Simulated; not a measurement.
# Al2O3 (0001) on Al(111): work function and capacitance, part 2 of 5

How does Al2O3 (0001) on Al(111) act as a gate dielectric or work-function layer?

Plane-wave DFT, PBEsol, built-in PAW.

So far, work function, upper face (eV): step 2 (the bare metal) 4.15.

### Step 3. Film on the metal, relaxed, 22 atoms, units 2

System of this step: 2 units of Al2O3 (0001) on Al(111). The cell holds 22 atoms: 16 Al and 6 O. Its edges and angles: a = 4.759 Å, b = 4.759 Å, c = 31.129 Å, α = 90.0°, β = 90.0°, γ = 120.0°. Regions: metal, 12 atoms (12 Al); film, 10 atoms (4 Al and 6 O). Vacuum lies along c.

The structure is relaxed first, because levels and dipoles at a surface follow the positions of the outer atoms.

input.yaml reads:

```yaml
crystal:
  lattice:
    - [4.759, 0.0, 0.0]
    - [-2.3795, 4.1214149, 0.0]
    - [0.0, 0.0, 31.1289352316]
  atoms:
    - { symbol: Al, position: [0.0, 0.0, 0.2891200721] }
    - { symbol: Al, position: [0.33333333, 0.66666667, 0.2891200721] }
    - { symbol: Al, position: [0.66666667, 0.33333333, 0.2891200721] }
    - { symbol: Al, position: [0.0, 0.33333333, 0.3667658935] }
    - { symbol: Al, position: [0.33333333, 0.0, 0.3667658935] }
    - { symbol: Al, position: [0.66666667, 0.66666667, 0.3667658935] }
    - { symbol: Al, position: [0.0, 0.66666667, 0.4444117148] }
    - { symbol: Al, position: [0.33333333, 0.33333333, 0.4444117148] }
    - { symbol: Al, position: [0.66666667, 0.0, 0.4444117148] }
    - { symbol: Al, position: [0.0, 0.0, 0.5220575362] }
    - { symbol: Al, position: [0.33333333, 0.66666667, 0.5220575362] }
    - { symbol: Al, position: [0.66666667, 0.33333333, 0.5220575362] }
    - { symbol: Al, position: [0.3333333333, 0.3333333333, 0.5873601232] }
    - { symbol: O, position: [0.9726666633, 3.3e-09, 0.6143453057] }
    - { symbol: O, position: [0.6666666633, 0.3060000033, 0.6143453057] }
    - { symbol: O, position: [0.3606666633, 0.6940000033, 0.6143453057] }
    - { symbol: Al, position: [0.9999999933, 0.6666666733, 0.6413304883] }
    - { symbol: Al, position: [0.6666666633, 3.3e-09, 0.6569095627] }
    - { symbol: O, position: [0.6939999933, 0.6666666733, 0.6838947453] }
    - { symbol: O, position: [0.9999999933, 0.3606666733, 0.6838947453] }
    - { symbol: O, position: [0.3059999933, 0.9726666733, 0.6838947453] }
    - { symbol: Al, position: [0.3333333333, 0.3333333333, 0.7108799279] }
kpoints:
  mp_grid: { grid: [12, 12, 1] }
hamiltonian:
  xc: pbesol
scf:
  occupations: { method: fermi_dirac, width: 0.1 }
  convergence: { dr2_threshold: 1.0e-09 }
efield:
  axis: 3
  dipole_correction: true
  ramp_position: 0.97
  ramp_width: 0.06
relax:
  f_tol: 0.01
  max_steps: 90
  constraints: [{ sites: [0, 1, 2, 3, 4, 5] }]
output:
  write_potential: true
  write_density: true
  volumetric_format: npy
```

Run with:

```bash
$ dft run input.yaml --threads 4 --pin off --max-ram 12288MiB --backend cpu --events-out ev --progress --plain --runs-dir out
```

Numbers of over 12 decimals in the logs are rounded to 6 here.

Output:

```text
[...]
Crystal: 22 atoms, lattice volume = 610.557 Å³
Basis set: ecut = 420 eV, 11811 PW (Γ), exchange–correlation on 64×64×432 points (8 copies of the dense FFT grid, shifted against one another)
Bands: 64, of which v1, the nominal top of the filled ones, is band 42 counted from 1 (41 counted from 0)
Symmetry: 3 space group operations
[...]
k-points: 26 of 144 (time reversal used)
[...]
SCF iter   1: F=—  HF=-11763.583318 eV  |F-HF|=—  |Δ(HF+E_count)|=         —  Δρ=8.09e-3  dr2=8.98e-1  ethr=1.77e-3  p=0.096 e·Å  D=2.86e-2 V/Å  ΔV_dip=-0.89 eV  dr2_dipole=3.79e-1  V_vac-E_F(+/−)=3.22/4.11 eV  ⟨swp⟩=13.0  Hψ=11826  notcnv=0  defer=62
[...]
SCF iter  10: F=-11763.491111 eV  HF=-11763.491111 eV  |F-HF|=8.55e-11  |Δ(HF+E_count)|=   1.48e-8  Δρ=7.87e-8  dr2=7.33e-11  ethr=1.19e-12  p=0.100 e·Å  D=2.96e-2 V/Å  ΔV_dip=-0.92 eV  dr2_dipole=1.26e-11  V_vac-E_F(+/−)=3.16/4.08 eV  ⟨swp⟩=8.0  Hψ=9339  notcnv=0
SCF 1 converged in 10 iterations: F = -11763.491111 eV  dr2 = 7.33e-11
[...]
relax step   1: F+E_penalty+E_count = -11763.49111061 eV  Δ(F+E_penalty+E_count) = +0.000e0 eV  max|allowed force component| = 6.402e0 eV/Å  Δτ_max = 0.0000 Å  (10 SCF iters, accepted)
[...]
SCF iter  10: F=-11765.627981 eV  HF=-11765.627981 eV  |F-HF|=1.71e-10  |Δ(HF+E_count)|=   1.77e-9  Δρ=1.28e-7  dr2=9.25e-11  ethr=1.19e-12  p=0.110 e·Å  D=3.27e-2 V/Å  ΔV_dip=-1.02 eV  dr2_dipole=9.59e-15  V_vac-E_F(+/−)=3.07/4.09 eV  ⟨swp⟩=8.3  Hψ=9507  notcnv=0
SCF 2 converged in 10 iterations: F = -11765.627981 eV  dr2 = 9.25e-11
relax step   2: F+E_penalty+E_count = -11765.62798085 eV  Δ(F+E_penalty+E_count) = -2.137e0 eV  max|allowed force component| = 4.591e0 eV/Å  Δτ_max = 0.1925 Å  (10 SCF iters, accepted)
[...]
SCF iter  10: F=-11766.844120 eV  HF=-11766.844120 eV  |F-HF|=1.20e-9  |Δ(HF+E_count)|=   3.03e-8  Δρ=1.44e-7  dr2=1.28e-10  ethr=1.19e-12  p=0.085 e·Å  D=2.51e-2 V/Å  ΔV_dip=-0.78 eV  dr2_dipole=1.12e-11  V_vac-E_F(+/−)=3.31/4.10 eV  ⟨swp⟩=8.7  Hψ=9698  notcnv=0
SCF 3 converged in 10 iterations: F = -11766.844120 eV  dr2 = 1.28e-10
relax step   3: F+E_penalty+E_count = -11766.84412028 eV  Δ(F+E_penalty+E_count) = -1.216e0 eV  max|allowed force component| = 1.828e0 eV/Å  Δτ_max = 0.1948 Å  (10 SCF iters, accepted)
[...]
relax step   4: F+E_penalty+E_count = -11767.22420866 eV  Δ(F+E_penalty+E_count) = -3.801e-1 eV  max|allowed force component| = 7.409e-1 eV/Å  Δτ_max = 0.1950 Å  (10 SCF iters, accepted)
[...]
relax step   5: F+E_penalty+E_count = -11767.28060137 eV  Δ(F+E_penalty+E_count) = -5.639e-2 eV  max|allowed force component| = 4.257e-1 eV/Å  Δτ_max = 0.1508 Å  (10 SCF iters, accepted)
[...]
relax step   6: F+E_penalty+E_count = -11767.28742826 eV  Δ(F+E_penalty+E_count) = -6.827e-3 eV  max|allowed force component| = 3.428e-1 eV/Å  Δτ_max = 0.0914 Å  (10 SCF iters, accepted)
[...]
relax step   7: F+E_penalty+E_count = -11767.29821616 eV  Δ(F+E_penalty+E_count) = -1.079e-2 eV  max|allowed force component| = 2.323e-2 eV/Å  Δτ_max = 0.0401 Å  (9 SCF iters, accepted)
SCF iter   1: F=—  HF=-11767.298242 eV  |F-HF|=—  |Δ(HF+E_count)|=         —  Δρ=2.33e-4  dr2=5.60e-4  ethr=6.31e-6  p=0.039 e·Å  D=1.16e-2 V/Å  ΔV_dip=-0.36 eV  dr2_dipole=7.00e-6  V_vac-E_F(+/−)=3.73/4.09 eV  ⟨swp⟩=2.0  Hψ=3209  notcnv=0  defer=180
[...]
SCF iter   8: F=-11767.298317 eV  HF=-11767.298317 eV  |F-HF|=6.75e-10  |Δ(HF+E_count)|=   2.29e-9  Δρ=1.27e-7  dr2=1.19e-10  ethr=1.19e-12  p=0.042 e·Å  D=1.24e-2 V/Å  ΔV_dip=-0.39 eV  dr2_dipole=4.17e-13  V_vac-E_F(+/−)=3.71/4.09 eV  ⟨swp⟩=8.1  Hψ=9214  notcnv=0
SCF 8 converged in 8 iterations: F = -11767.298317 eV  dr2 = 1.19e-10
[...]
relax step   8: F+E_penalty+E_count = -11767.29831682 eV  Δ(F+E_penalty+E_count) = -1.007e-4 eV  max|allowed force component| = 9.271e-3 eV/Å  Δτ_max = 0.0038 Å  (8 SCF iters, accepted)
NSCF: frozen V_eff on 26 k-points
[...]
WARN: The output density's exchange-correlation potential varies sharply where the density is thin. Do not read a vacuum level from v_tot or v_xc, or from such a field of the output density. On a cell that repeats whose density bears no net charge and no dipole along the vacuum's axis use v_es (v_loc + v_h of the components); under efield.dipole_correction with no amplitude use v_es + v_field, which holds any externa [...]
SCF converged after 8 iterations
Free energy (F): -11767.298317 eV
[...]
Internal energy: -11767.110285 eV  (E = F + TS)
E sigma→0 (E₀):  -11767.204301 eV
Entropy (-TS):   -0.188032 eV (-8.547 meV/atom)
Fermi energy:    1.813464 eV
Dipole field:    D = 0.012400 V/Å  (p = 0.041840 e·Å, saw-weighted, corrected)
Work function:   Φ+ = 3.7065 eV   Φ− = 4.0925 eV
[...]
--- Forces (eV/Å), atoms counted from 1 ---
  atom   1  Al    -0.02328741    -0.04033098     0.01764439
  atom   2  Al    -0.02328395     0.04033297     0.01764439
  atom   3  Al     0.04657135    -0.00000200     0.01764439
  atom   4  Al     0.03135982     0.00000320    -0.01631253
  atom   5  Al    -0.01568268     0.02715680    -0.01631253
  atom   6  Al    -0.01567714    -0.02716000    -0.01631253
  atom   7  Al     0.00000000    -0.00000000     0.00006561
  atom   8  Al     0.00000000     0.00000000    -0.00151818
  atom   9  Al     0.00000000     0.00000000     0.00013063
  atom  10  Al     0.00181006     0.00338962     0.00076387
  atom  11  Al     0.00203047    -0.00326237     0.00076387
  atom  12  Al    -0.00384053    -0.00012726     0.00076387
  atom  13  Al    -0.00000000    -0.00000000    -0.00927115
  atom  14  O     -0.00206535    -0.00340431     0.00188444
  atom  15  O      0.00398089    -0.00008649     0.00188444
  atom  16  O     -0.00191554     0.00349080     0.00188444
  atom  17  Al     0.00000000    -0.00000000    -0.00824108
  atom  18  Al     0.00000000     0.00000000    -0.00832740
  atom  19  O     -0.00074870    -0.00117072     0.00609121
  atom  20  O      0.00138822    -0.00006304     0.00609121
  atom  21  O     -0.00063952     0.00123375     0.00609121
  atom  22  Al     0.00000000     0.00000000    -0.00304522
  max |Σ_I F_I| component: 7.37e-6 eV/Å
--- Band table (eV; the first three rows and the last of 26) ---
  k-point 0: bands = [... 38 lower, -0.1274, 0.1998, 0.1998, 0.8778, 1.0579, 1.0579, 1.1593, 1.1856, ... 18 higher]
  k-point 1: bands = [... 38 lower, 0.3502, 0.4345, 0.6511, 0.7917, 0.9900, 1.1925, 1.3172, 1.6507, ... 18 higher]
  k-point 2: bands = [... 38 lower, 0.5907, 0.7598, 0.9738, 1.1048, 1.5247, 1.6715, 2.0152, 2.0961, ... 18 higher]
  k-point 25: bands = [... 38 lower, 0.7612, 1.8584, 1.8840, 1.8840, 2.8150, 2.8271, 2.8271, 3.1667, ... 18 higher]
--- Relaxed structure (8 steps of the walk, 8 accepted, 0 SCFs on fresh bases) ---
  F+E_penalty+E_count = -11767.29831682 eV   max|allowed force component| = 9.271e-3 eV/Å
  atoms:
    - { symbol: Al, position: [-3.3333334072758376e-9, -3.3333333835889087e-9, 0.289120] }
    - { symbol: Al, position: [0.333333, 0.666667, 0.289120] }
    - { symbol: Al, position: [0.666667, 0.333333, 0.289120] }
    - { symbol: Al, position: [-1.1102230246251565e-16, 0.333333, 0.366766] }
    - { symbol: Al, position: [0.333333, -3.350637883878795e-17, 0.366766] }
    - { symbol: Al, position: [0.666667, 0.666667, 0.366766] }
    - { symbol: Al, position: [-1.6653345369377348e-16, 0.666667, 0.442553] }
    - { symbol: Al, position: [0.333333, 0.333333, 0.445498] }
    - { symbol: Al, position: [0.666667, 3.501055384315642e-18, 0.442552] }
    - { symbol: Al, position: [-0.00583711, -0.00583994, 0.521847] }
    - { symbol: Al, position: [0.333330, 0.672504, 0.521847] }
    - { symbol: Al, position: [0.672507, 0.333336, 0.521847] }
    - { symbol: Al, position: [0.333333, 0.333333, 0.592349] }
    - { symbol: O, position: [0.982802, -0.017199, 0.607953] }
    - { symbol: O, position: [0.683865, 0.333334, 0.607953] }
    - { symbol: O, position: [0.333332, 0.683864, 0.607953] }
    - { symbol: Al, position: [1.000000, 0.666667, 0.642970] }
    - { symbol: Al, position: [0.666667, -6.750545788327577e-17, 0.642970] }
    - { symbol: O, position: [0.686445, 0.686444, 0.677015] }
    - { symbol: O, position: [0.980223, 0.333334, 0.677015] }
    - { symbol: O, position: [0.333332, 0.980222, 0.677015] }
    - { symbol: Al, position: [0.333333, 0.333333, 0.685153] }
```

Run time: 4.1 min. Hardware: 4 threads of Arm Neoverse V1, shared host; peak memory 1.6 GiB; 16 min of CPU time.

Relaxation path:

```csv
step,energy less that of the first step (eV),largest force component (eV/Å)
1,0.0000,6.4020
2,-2.1369,4.5911
3,-3.3530,1.8275
4,-3.7331,0.7409
5,-3.7895,0.4257
6,-3.7963,0.3428
7,-3.8071,0.0232
8,-3.8072,0.0093
```

The run keeps the 3 symmetry operations that it works with, so distortions that break them were not tested.

The atoms that moved most (Å):

```csv
atom,dx,dy,dz,length
Al22,0.000,0.000,-0.801,0.801
Al18,0.000,0.000,-0.434,0.434
O21,0.112,0.031,-0.214,0.244
O20,-0.029,-0.113,-0.214,0.244
O19,-0.083,0.082,-0.214,0.244
O14,0.089,-0.071,-0.199,0.229
O15,0.017,0.113,-0.199,0.229
O16,-0.106,-0.042,-0.199,0.229
```

Numbers from this step:

```
energy at zero smearing        : -11767.2043 eV
work function, upper face      : 3.706 eV
work function, lower face      : 4.092 eV
dipole along the normal        : 0.04184 e·Å
step between the vacuum levels : -0.3860 eV
```

Running mean over 2.417 and then 2.165 Å of the planar mean; the ramp of the sawtooth is left out. Table of electron's electrostatic potential energy less the Fermi level by z:

```csv
z (Å),electron's electrostatic potential energy less the Fermi level (eV)
4,4.09
5,4.07
6,3.80
7,2.07
8,-1.44
9,-4.18
10,-4.89
11,-4.94
12,-4.99
13,-4.99
14,-4.91
15,-4.85
16,-4.70
17,-3.96
18,-3.77
19,-5.27
20,-6.29
21,-4.86
22,-1.00
23,2.35
24,3.60
25,3.70
26,3.71
27,3.71
```

The relaxation took 8 steps and lowered the energy by 3.8 eV; the largest force on the free atoms ends at 0.0093 eV/Å.

The work function is now 3.71 eV, -0.44 eV from the bare metal.

### Step 4. Atoms held, 22 atoms, units 2, field 0.1 V/Å

A sawtooth potential applies the field, turning back in the middle of the vacuum. With the dipole correction the typed value is the field outside the slab. The induced dipole is small, so the SCF threshold is tight.

input.yaml reads:

```yaml
crystal:
  lattice:
    - [4.759000002, 0.0, 0.0]
    - [-2.379500001, 4.1214148983, 0.0]
    - [0.0, 0.0, 31.1289352316]
  atoms:
    - { symbol: Al, position: [-3.3e-09, -3.3e-09, 0.2891200721] }
    - { symbol: Al, position: [0.3333333333, 0.66666667, 0.2891200721] }
    - { symbol: Al, position: [0.66666667, 0.3333333333, 0.2891200721] }
    - { symbol: Al, position: [0.0, 0.3333333333, 0.3667658935] }
    - { symbol: Al, position: [0.3333333333, 0.0, 0.3667658935] }
    - { symbol: Al, position: [0.6666666667, 0.6666666667, 0.3667658935] }
    - { symbol: Al, position: [0.0, 0.6666666667, 0.4425528222] }
    - { symbol: Al, position: [0.3333333333, 0.3333333333, 0.4454975148] }
    - { symbol: Al, position: [0.6666666667, 0.0, 0.4425524133] }
    - { symbol: Al, position: [-0.0058371054, -0.0058399445, 0.5218468327] }
    - { symbol: Al, position: [0.3333304942, 0.672503772, 0.5218468327] }
    - { symbol: Al, position: [0.6725066111, 0.3333361724, 0.5218468327] }
    - { symbol: Al, position: [0.3333333333, 0.3333333333, 0.5923489568] }
    - { symbol: O, position: [0.9828023443, -0.0171985684, 0.6079525728] }
    - { symbol: O, position: [0.6838652351, 0.333334246, 0.6079525728] }
    - { symbol: O, position: [0.3333324207, 0.6838643224, 0.6079525728] }
    - { symbol: Al, position: [1.0, 0.6666666667, 0.6429698485] }
    - { symbol: Al, position: [0.6666666667, 0.0, 0.6429701025] }
    - { symbol: O, position: [0.6864447093, 0.6864438293, 0.6770151292] }
    - { symbol: O, position: [0.9802228374, 0.3333342133, 0.6770151292] }
    - { symbol: O, position: [0.3333324534, 0.9802219574, 0.6770151292] }
    - { symbol: Al, position: [0.3333333333, 0.3333333333, 0.6851530661] }
kpoints:
  mp_grid: { grid: [12, 12, 1] }
hamiltonian:
  xc: pbesol
scf:
  occupations: { method: fermi_dirac, width: 0.1 }
  convergence: { dr2_threshold: 1.0e-10 }
efield:
  axis: 3
  dipole_correction: true
  ramp_position: 0.9393
  ramp_width: 0.0958
  amplitude: 0.1
output:
  write_potential: true
  write_density: true
  volumetric_format: npy
```

Output:

```text
Warning: the atoms were moved onto the symmetric positions of the space group found under crystal.symmetry.tolerance 1.0e-5 (fractional; no operation is sought that the atoms, as they stand in a round, miss by more than twice it, and no atom is moved by as much as it), and the run uses the moved positions. Before a round's move an operation carried an atom to 2.34e-5 Å from where it should land, the largest such dist [...]
[...]
Crystal: 22 atoms, lattice volume = 610.557 Å³
Basis set: ecut = 420 eV, 11811 PW (Γ)
Bands: 64, of which v1, the nominal top of the filled ones, is band 42 counted from 1 (41 counted from 0)
Symmetry: 6 space group operations
[...]
k-points: 19 of 144 (time reversal used)
[...]
SCF iter   1: F=—  HF=-11779.402031 eV  |F-HF|=—  |Δ(HF+E_count)|=         —  Δρ=7.18e-2  dr2=4.74e1  ethr=3.10e-3  p=0.165 e·Å  D=4.90e-2 V/Å  ΔV_dip=-1.53 eV  dr2_dipole=5.56e0  V_vac-E_F(+/−)=7.72/6.50 eV  ⟨swp⟩=8.6  Hψ=6940  notcnv=0  defer=46
[...]
SCF iter  15: F=-11767.310216 eV  HF=-11767.310216 eV  |F-HF|=7.28e-12  |Δ(HF+E_count)|=  8.91e-11  Δρ=5.18e-8  dr2=1.80e-11  ethr=1.00e-12  p=0.195 e·Å  D=5.79e-2 V/Å  ΔV_dip=-1.80 eV  dr2_dipole=9.70e-15  V_vac-E_F(+/−)=4.42/3.48 eV  ⟨swp⟩=25.8  Hψ=8052  notcnv=0
SCF 1 converged in 15 iterations: F = -11767.310216 eV  dr2 = 1.80e-11
[...]
SCF converged after 15 iterations
Free energy (F): -11767.310216 eV
[...]
Internal energy: -11767.121896 eV  (E = F + TS)
E sigma→0 (E₀):  -11767.216056 eV
Entropy (-TS):   -0.188321 eV (-8.560 meV/atom)
Fermi energy:    1.753750 eV
Dipole field:    D = 0.057875 V/Å  (p = 0.195278 e·Å, saw-weighted, corrected)
Work function:   not extracted (applied field tilts the vacuum); planar V_es + V_field profile in the machine report
[...]
--- Band table (eV; the first three rows and the last of 19) ---
  k-point 0: bands = [... 38 lower, -0.1860, 0.1407, 0.1407, 0.8197, 1.0000, 1.0000, 1.0989, 1.1253, ... 18 higher]
  k-point 1: bands = [... 38 lower, 0.2911, 0.3753, 0.5918, 0.7330, 0.9314, 1.1340, 1.2570, 1.5914, ... 18 higher]
  k-point 2: bands = [... 38 lower, 0.5312, 0.7014, 0.9144, 1.0464, 1.4651, 1.6116, 1.9557, 2.0366, ... 18 higher]
  k-point 18: bands = [... 38 lower, 0.7025, 1.7984, 1.8243, 1.8243, 2.7553, 2.7677, 2.7677, 3.1058, ... 18 higher]
```

It took 49 s on 4 threads; peak memory 1.5 GiB.

This step gave:

```yaml
energy_at_zero_smearing: -11767.2161 eV
dipole_along_the_normal: 0.1953 e·Å
```

The dipole is 0.195 e·Å.

### Step 5. Single point, 22 atoms, units 2, field -0.1 V/Å

Edit input.yaml of step 4 so:

```diff
@@ -40,3 +40,3 @@
   ramp_width: 0.0958
-  amplitude: 0.1
+  amplitude: -0.1
 output:
```

Output:

```text
[...]
Crystal: 22 atoms, lattice volume = 610.557 Å³
Basis set: ecut = 420 eV, 11811 PW (Γ)
Bands: 64, of which v1, the nominal top of the filled ones, is band 42 counted from 1 (41 counted from 0)
Symmetry: 6 space group operations
[...]
k-points: 19 of 144 (time reversal used)
[...]
SCF iter   1: F=—  HF=-11779.387531 eV  |F-HF|=—  |Δ(HF+E_count)|=         —  Δρ=7.18e-2  dr2=4.74e1  ethr=3.10e-3  p=-0.166 e·Å  D=-4.91e-2 V/Å  ΔV_dip=1.53 eV  dr2_dipole=5.23e0  V_vac-E_F(+/−)=6.45/7.69 eV  ⟨swp⟩=8.7  Hψ=6953  notcnv=0  defer=43
[...]
SCF iter  16: F=-11767.301846 eV  HF=-11767.301846 eV  |F-HF|=5.46e-12  |Δ(HF+E_count)|=  1.15e-10  Δρ=3.59e-8  dr2=2.20e-11  ethr=1.00e-12  p=-0.112 e·Å  D=-3.30e-2 V/Å  ΔV_dip=1.03 eV  dr2_dipole=4.03e-15  V_vac-E_F(+/−)=2.92/4.66 eV  ⟨swp⟩=24.1  Hψ=8347  notcnv=0
SCF 1 converged in 16 iterations: F = -11767.301846 eV  dr2 = 2.20e-11
[...]
SCF converged after 16 iterations
Free energy (F): -11767.301846 eV
[...]
Internal energy: -11767.114097 eV  (E = F + TS)
E sigma→0 (E₀):  -11767.207971 eV
Entropy (-TS):   -0.187748 eV (-8.534 meV/atom)
Fermi energy:    1.862155 eV
Dipole field:    D = -0.033046 V/Å  (p = -0.111502 e·Å, saw-weighted, corrected)
Work function:   not extracted (applied field tilts the vacuum); planar V_es + V_field profile in the machine report
[...]
--- Band table (eV; the first three rows and the last of 19) ---
  k-point 0: bands = [... 38 lower, -0.0795, 0.2479, 0.2479, 0.9249, 1.1049, 1.1049, 1.2087, 1.2349, ... 18 higher]
  k-point 1: bands = [... 38 lower, 0.3984, 0.4827, 0.6994, 0.8394, 1.0374, 1.2401, 1.3663, 1.6991, ... 18 higher]
  k-point 2: bands = [... 38 lower, 0.6392, 0.8072, 1.0222, 1.1522, 1.5733, 1.7203, 2.0637, 2.1446, ... 18 higher]
  k-point 18: bands = [... 38 lower, 0.8091, 1.9074, 1.9327, 1.9327, 2.8636, 2.8756, 2.8756, 3.2164, ... 18 higher]
```

The job ended after 55 s (4 threads; peak memory 1.5 GiB).

Numbers from this step:

- energy at zero smearing: -11767.2080 eV
- dipole along the normal: -0.1115 e·Å

The dipole is -0.112 e·Å.

(Continued in part 3 of 5.)

[Logs are printed without paths, hosts, clocks, repeated set-up lines and the standing remarks that a program may print on its own settings, such as how far it seeks lower states.]

[Hosts, paths, dates, database ids (printed as entryN), source tags and the programs' standing remarks are cut or masked in the printed files.]

[Maps of the electrostatic potential energy from the program leave out the sawtooth potential of an applied field or a dipole correction, so their vacuum need not be flat; planar profiles and work functions include it.]
